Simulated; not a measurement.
# Scatterers in a linear Ag chain, part 4 of 5

Aim: how strongly do single defects scatter electrons in this chain?

DFT PBEsol, plane waves, PAW; relaxation of a chain's period (the session's first sound run).

So far, conductance of the junction (G₀): step 5 (transmission between the leads, 12 atoms, spin none, defect …) 0.374.

### Step 7. Relaxing the junction, 14 atoms, spin collinear, defect OO set into the chain

This step: DFT PBEsol, plane waves, PAW; relaxation of a junction in a chain, ends held.

System of this step: linear Ag chain, OO set into the chain. The cell holds 14 atoms: 12 Ag and 2 O. Its edges and angles: a = 7.500 Å, b = 7.500 Å, c = 33.762 Å, α = 90.0°, β = 90.0°, γ = 90.0°. Regions: held atoms, 7 atoms (7 Ag); free atoms, 7 atoms (5 Ag and 2 O). Vacuum lies along a and b. The structure's axis is c.

7 atoms at the defect are free to relax, while 7 stay where the perfect chain has them, so that the ends still repeat as a lead.

File input.yaml:

```yaml
crystal:
  lattice:
    - [7.5, 0.0, 0.0]
    - [0.0, 7.5, 0.0]
    - [0.0, 0.0, 33.7617076455]
  atoms:
    - { symbol: Ag, position: [0.5, 0.5, 0.0] }
    - { symbol: Ag, position: [0.5, 0.5, 0.076886187] }
    - { symbol: Ag, position: [0.5, 0.5, 0.153772374] }
    - { symbol: Ag, position: [0.5, 0.5, 0.230658561] }
    - { symbol: Ag, position: [0.5, 0.5, 0.307544748] }
    - { symbol: Ag, position: [0.5, 0.5, 0.384430935] }
    - { symbol: Ag, position: [0.5, 0.5, 0.461317123] }
    - { symbol: Ag, position: [0.5, 0.5, 0.615569065] }
    - { symbol: Ag, position: [0.5, 0.5, 0.692455252] }
    - { symbol: Ag, position: [0.5, 0.5, 0.769341439] }
    - { symbol: Ag, position: [0.5, 0.5, 0.846227626] }
    - { symbol: Ag, position: [0.5, 0.5, 0.923113813] }
    - { symbol: O, position: [0.52, 0.5, 0.520689119], spin: 0.3 }
    - { symbol: O, position: [0.48, 0.5, 0.559194281], spin: 0.3 }
magnetization:
  spin_polarized: true
kpoints:
  mp_grid: { grid: [1, 1, 2] }
scf:
  occupations: { method: fermi_dirac, width: 0.05 }
hamiltonian:
  xc: pbesol
relax:
  constraints: [{ sites: [0, 1, 2, 3, 9, 10, 11] }]
  f_tol: 0.03
  max_steps: 40
```

The run is started by

```sh
$ dft run input.yaml --threads 4 --pin off --max-ram 8192MiB --backend cpu --events-out ev --progress --plain --runs-dir out
```

Numbers of over 12 decimals in the logs are rounded to 6 here.

The log of the run:

```text
[...]
Crystal: 14 atoms, lattice volume = 1899.096 Å³
Basis set: ecut = 420 eV, 37177 PW (Γ), exchange–correlation on 108×108×480 points (8 copies of the dense FFT grid, shifted against one another)
Bands: 145, of which v1, the nominal top of the filled ones, is band 120 counted from 1 (119 counted from 0)
Symmetry: 2 space group operations
[...]
k-points: 2
[...]
Starting moments: Σ|m| = 0.6 μB on 2 of 14 sites
[...]
SCF iter   1: F=—  HF=-91364.688061 eV  |F-HF|=—  |Δ(HF+E_count)|=         —  Δρ=1.56e-2 (↑1.16e-2 ↓1.56e-2)  dr2=2.19e1  dr2_m=1.42e-1  M=0.003 μB ∫|m|=0.091 μB  β_m=0.30  ethr=3.10e-3  ⟨swp⟩=7.8  Hψ=2511  notcnv=0  defer=8
[...]
SCF iter  21: F=-91361.807009 eV  HF=-91361.807019 eV  |F-HF|=9.71e-6  |Δ(HF+E_count)|=   1.86e-7  Δρ=6.40e-6 (↑3.50e-6 ↓6.40e-6)  dr2=1.08e-5  dr2_m=3.01e-7  M=1.525 μB ∫|m|=1.668 μB  ethr=9.37e-9  ⟨swp⟩=3.0  Hψ=1360  notcnv=0
SCF 1 converged in 21 iterations: F = -91361.807009 eV  dr2 = 1.08e-5
[...]
relax step   1: F+E_penalty+E_count = -91361.80700918 eV  Δ(F+E_penalty+E_count) = +0.000e0 eV  max|allowed force component| = 3.735e0 eV/Å  Δτ_max = 0.0000 Å  (21 SCF iters, dr2 threshold 2.25e-5 eV, accepted)
[...]
Starting moments: Σ|m| = 0.6 μB on 2 of 14 sites; this step starts from the density that it was given
[...]
SCF iter   1: F=—  HF=-91362.078477 eV  |F-HF|=—  |Δ(HF+E_count)|=         —  Δρ=2.58e-3 (↑2.58e-3 ↓2.12e-3)  dr2=1.25e-1  dr2_m=3.13e-2  M=1.582 μB ∫|m|=1.739 μB  β_m=0.30  ethr=6.18e-5  ⟨swp⟩=1.0  Hψ=1842  notcnv=0  defer=56
[...]
spin=Collinear: LDOS preconditioning applied to the charge; magnetization (m = ρ↑ − ρ↓) channel mixes plain (no charge-response kernel on spin).
SCF iter   2: F=—  HF=-91362.075751 eV  |F-HF|=—  |Δ(HF+E_count)|=   2.73e-3  Δρ=1.79e-3 (↑1.79e-3 ↓1.48e-3)  dr2=6.68e-2  dr2_m=1.61e-2  M=1.574 μB ∫|m|=1.734 μB  β_m=0.58  ethr=5.20e-5  ⟨swp⟩=1.5  Hψ=532  notcnv=0  defer=56
[...]
SCF iter  11: F=-91362.079251 eV  HF=-91362.079252 eV  |F-HF|=7.96e-7  |Δ(HF+E_count)|=   1.65e-5  Δρ=1.26e-5 (↑1.26e-5 ↓1.00e-5)  dr2=9.42e-6  dr2_m=4.08e-7  M=1.508 μB ∫|m|=1.680 μB  ethr=3.23e-8  ⟨swp⟩=2.0  Hψ=1529  notcnv=0
SCF 2 converged in 11 iterations: F = -91362.079251 eV  dr2 = 9.42e-6
relax step   2: F+E_penalty+E_count = -91362.07925145 eV  Δ(F+E_penalty+E_count) = -2.722e-1 eV  max|allowed force component| = 2.804e0 eV/Å  Δτ_max = 0.0863 Å  (11 SCF iters, dr2 threshold 1.00e-4 eV, accepted)
SCF iter   1: F=—  HF=-91362.480465 eV  |F-HF|=—  |Δ(HF+E_count)|=         —  Δρ=5.53e-3 (↑5.53e-3 ↓4.14e-3)  dr2=2.89e-1  dr2_m=1.52e-1  M=1.448 μB ∫|m|=1.699 μB  β_m=0.30  ethr=1.64e-3  ⟨swp⟩=5.0  Hψ=1426  notcnv=0  defer=28
[...]
SCF iter  10: F=-91362.558153 eV  HF=-91362.558151 eV  |F-HF|=1.33e-6  |Δ(HF+E_count)|=   1.16e-5  Δρ=1.43e-5 (↑1.43e-5 ↓1.25e-5)  dr2=5.70e-6  dr2_m=1.69e-6  M=1.407 μB ∫|m|=1.665 μB  ethr=1.66e-8  ⟨swp⟩=2.0  Hψ=1411  notcnv=0
SCF 3 converged in 10 iterations: F = -91362.558153 eV  dr2 = 5.70e-6
relax step   3: F+E_penalty+E_count = -91362.55815272 eV  Δ(F+E_penalty+E_count) = -4.789e-1 eV  max|allowed force component| = 7.650e-1 eV/Å  Δτ_max = 0.1948 Å  (10 SCF iters, dr2 threshold 1.00e-4 eV, accepted)
[...]
relax step   4: F+E_penalty+E_count = -91362.72169938 eV  Δ(F+E_penalty+E_count) = -1.635e-1 eV  max|allowed force component| = 6.642e-1 eV/Å  Δτ_max = 0.2000 Å  (9 SCF iters, dr2 threshold 4.36e-5 eV, accepted)
[...]
relax step   5: F+E_penalty+E_count = -91362.78911132 eV  Δ(F+E_penalty+E_count) = -6.741e-2 eV  max|allowed force component| = 2.467e-1 eV/Å  Δτ_max = 0.2000 Å  (9 SCF iters, dr2 threshold 3.28e-5 eV, accepted)
[...]
relax step   6: F+E_penalty+E_count = -91362.81252798 eV  Δ(F+E_penalty+E_count) = -2.342e-2 eV  max|allowed force component| = 7.399e-2 eV/Å  Δτ_max = 0.2000 Å  (9 SCF iters, dr2 threshold 8.39e-6 eV, accepted)
[...]
relax step   7: F+E_penalty+E_count = -91362.81513177 eV  Δ(F+E_penalty+E_count) = -2.604e-3 eV  max|allowed force component| = 1.166e-2 eV/Å  Δτ_max = 0.0589 Å  (13 SCF iters, accepted)
[...]
relax step   8: F+E_penalty+E_count = -91362.81554791 eV  Δ(F+E_penalty+E_count) = -4.161e-4 eV  max|allowed force component| = 9.605e-2 eV/Å  Δτ_max = 0.0736 Å  (13 SCF iters, accepted)
SCF iter   1: F=—  HF=-91362.816881 eV  |F-HF|=—  |Δ(HF+E_count)|=         —  Δρ=6.50e-4 (↑5.45e-4 ↓6.50e-4)  dr2=4.88e-3  dr2_m=1.89e-3  M=1.347 μB ∫|m|=1.641 μB  β_m=0.30  ethr=7.93e-6  ⟨swp⟩=3.0  Hψ=1351  notcnv=0  defer=60
[...]
SCF iter  12: F=-91362.816148 eV  HF=-91362.816148 eV  |F-HF|=6.30e-9  |Δ(HF+E_count)|=   7.44e-9  Δρ=2.98e-7 (↑2.98e-7 ↓2.49e-7)  dr2=7.77e-9  dr2_m=6.32e-10  M=1.350 μB ∫|m|=1.644 μB  ethr=1.90e-12  ⟨swp⟩=1.0  Hψ=1469  notcnv=0
SCF 9 converged in 12 iterations: F = -91362.816148 eV  dr2 = 7.77e-9
relax step   9: F+E_penalty+E_count = -91362.81614822 eV  Δ(F+E_penalty+E_count) = -6.003e-4 eV  max|allowed force component| = 9.271e-3 eV/Å  Δτ_max = 0.0252 Å  (12 SCF iters, accepted)
SCF converged after 12 iterations
Magnetization: 1.3498 μB (120.6749 up, 119.3251 down)
Absolute magnetization: 1.6491 μB (∫|ρ↑−ρ↓|, with the PAW one-centre terms)
[...]
Per-site moments (μB) at R_I (Å): [(0.00169127, 1.070771), (0.00195722, 1.070771), (-0.000167089, 1.070771), (0.00421766, 1.070771), (-0.00134249, 1.104343), (0.010343, 1.085678), (0.026274, 0.919202), (0.025939, 0.921404), (0.011108, 1.087268), (-0.00111234, 1.070771), (0.00415664, 1.070771), (0.000183307, 1.070771), (0.363002, 0.530458), (0.363442, 0.530458)]
Free energy (F): -91362.816148 eV
[...]
Internal energy: -91362.758130 eV  (E = F + TS)
E sigma→0 (E₀):  -91362.787139 eV
Entropy (-TS):   -0.058018 eV (-4.144 meV/atom)
Fermi energy:    -2.733885 eV
[...]
--- Forces (eV/Å), atoms counted from 1 ---
  atom   1  Ag    -0.00191620     0.00000000    -0.02392681
  atom   2  Ag    -0.00166705     0.00000000     0.02180734
  atom   3  Ag     0.02641702     0.00000000    -0.01224770
  atom   4  Ag    -0.02736308     0.00000000     0.38187754
  atom   5  Ag     0.00286977     0.00000000     0.00047444
  atom   6  Ag    -0.00110739     0.00000000    -0.00059918
  atom   7  Ag     0.00113536     0.00000000    -0.00352927
  atom   8  Ag    -0.00065854     0.00000000     0.00398286
  atom   9  Ag    -0.00226400     0.00000000     0.00150479
  atom  10  Ag    -0.03079890     0.00000000    -0.35078608
  atom  11  Ag     0.03173720     0.00000000    -0.05657031
  atom  12  Ag    -0.00209651     0.00000000     0.02890457
  atom  13  O      0.00427551     0.00000000    -0.00017112
  atom  14  O      0.00149361     0.00000000     0.00927131
  max |Σ_I F_I| component: 5.68e-5 eV/Å
--- Relaxed structure (9 steps of the walk, 9 accepted, 0 SCFs on fresh bases) ---
  F+E_penalty+E_count = -91362.81614822 eV   max|allowed force component| = 9.271e-3 eV/Å
  atoms:
    - { symbol: Ag, position: [0.5, 0.5, 0.0] }
    - { symbol: Ag, position: [0.5, 0.5, 0.076886187] }
    - { symbol: Ag, position: [0.5, 0.5, 0.153772374] }
    - { symbol: Ag, position: [0.5, 0.5, 0.230658561] }
    - { symbol: Ag, position: [0.544279, 0.5, 0.309345] }
    - { symbol: Ag, position: [0.434503, 0.5, 0.384799] }
    - { symbol: Ag, position: [0.519617, 0.5, 0.460427] }
    - { symbol: Ag, position: [0.510327, 0.5, 0.616411] }
    - { symbol: Ag, position: [0.592906, 0.5, 0.692295] }
    - { symbol: Ag, position: [0.5, 0.5, 0.769341439] }
    - { symbol: Ag, position: [0.5, 0.5, 0.846227626] }
    - { symbol: Ag, position: [0.5, 0.5, 0.923113813] }
    - { symbol: O, position: [0.576232, 0.5, 0.525221] }
    - { symbol: O, position: [0.452209, 0.5, 0.551522] }
```

The job ended after 2.1 min (4 threads of Intel Xeon 6975P-C (Granite Rapids), shared host; peak memory 4.2 GiB).

Step by step:

```
step  energy less that of the first step (eV)  largest force component (eV/Å)
   1                                   0.0000                          3.7351
   2                                  -0.2722                          2.8040
   3                                  -0.7511                          0.7650
   4                                  -0.9147                          0.6642
   5                                  -0.9821                          0.2467
   6                                  -1.0055                          0.0740
   7                                  -1.0081                          0.0117
   8                                  -1.0085                          0.0960
   9                                  -1.0091                          0.0093
```

Forces are held to the 2 operations that the run works with; a distortion that breaks them can't arise in this run.

The atoms that moved most (Å):

| atom | dx | dy | dz | length |
| --- | --- | --- | --- | --- |
| Ag9 | 0.697 | 0.000 | -0.005 | 0.697 |
| Ag6 | -0.491 | 0.000 | 0.012 | 0.491 |
| O13 | 0.422 | 0.000 | 0.153 | 0.449 |
| Ag5 | 0.332 | 0.000 | 0.061 | 0.338 |
| O14 | -0.208 | 0.000 | -0.259 | 0.332 |
| Ag7 | 0.147 | 0.000 | -0.030 | 0.150 |
| Ag8 | 0.077 | 0.000 | 0.028 | 0.082 |

The relaxed structure:

```cif
data_structure
_symmetry_space_group_name_H-M 'P 1'
_symmetry_Int_Tables_number 1
_cell_length_a 7.5000
_cell_length_b 7.5000
_cell_length_c 33.7617
_cell_angle_alpha 90.000
_cell_angle_beta 90.000
_cell_angle_gamma 90.000
_cell_volume 1899.10
loop_
_atom_site_label
_atom_site_type_symbol
_atom_site_fract_x
_atom_site_fract_y
_atom_site_fract_z
_atom_site_occupancy
Ag1 Ag 0.50000 0.50000 0.00000 1
Ag2 Ag 0.50000 0.50000 0.07689 1
Ag3 Ag 0.50000 0.50000 0.15377 1
Ag4 Ag 0.50000 0.50000 0.23066 1
Ag5 Ag 0.54428 0.50000 0.30934 1
Ag6 Ag 0.43450 0.50000 0.38480 1
Ag7 Ag 0.51962 0.50000 0.46043 1
Ag8 Ag 0.51033 0.50000 0.61641 1
Ag9 Ag 0.59291 0.50000 0.69230 1
Ag10 Ag 0.50000 0.50000 0.76934 1
Ag11 Ag 0.50000 0.50000 0.84623 1
Ag12 Ag 0.50000 0.50000 0.92311 1
O13 O 0.57623 0.50000 0.52522 1
O14 O 0.45221 0.50000 0.55152 1
```

Numbers from this step:

```
energy at zero smearing : -91362.7871 eV
total moment            : 1.350 μB
absolute moment         : 1.649 μB
```

Site moment by atom:

```csv
atom,site moment (μB)
Ag1,0.002
Ag2,0.002
Ag3,0.000
Ag4,0.004
Ag5,-0.001
Ag6,0.010
Ag7,0.026
Ag8,0.026
Ag9,0.011
Ag10,-0.001
Ag11,0.004
Ag12,0.000
O13,0.363
O14,0.363
```

The largest force component on a free atom ends at 0.009 eV/Å, under the limit of 0.03. The first O ends nearest to O at 1.29 Å and Ag at 2.23 Å; its sphere holds +0.36 μB. 2 atoms of the wire itself, hydrogen apart, moved by over 0.45 Å, up to 0.70 Å.

(Continued in part 5 of 5.)

[Logs are printed without paths, hosts, clocks, repeated set-up lines and the standing remarks that a program may print on its own settings, such as how far it seeks lower states.]

[Hosts, paths, dates, database ids (printed as entryN), source tags and the programs' standing remarks are cut or masked in the printed files.]
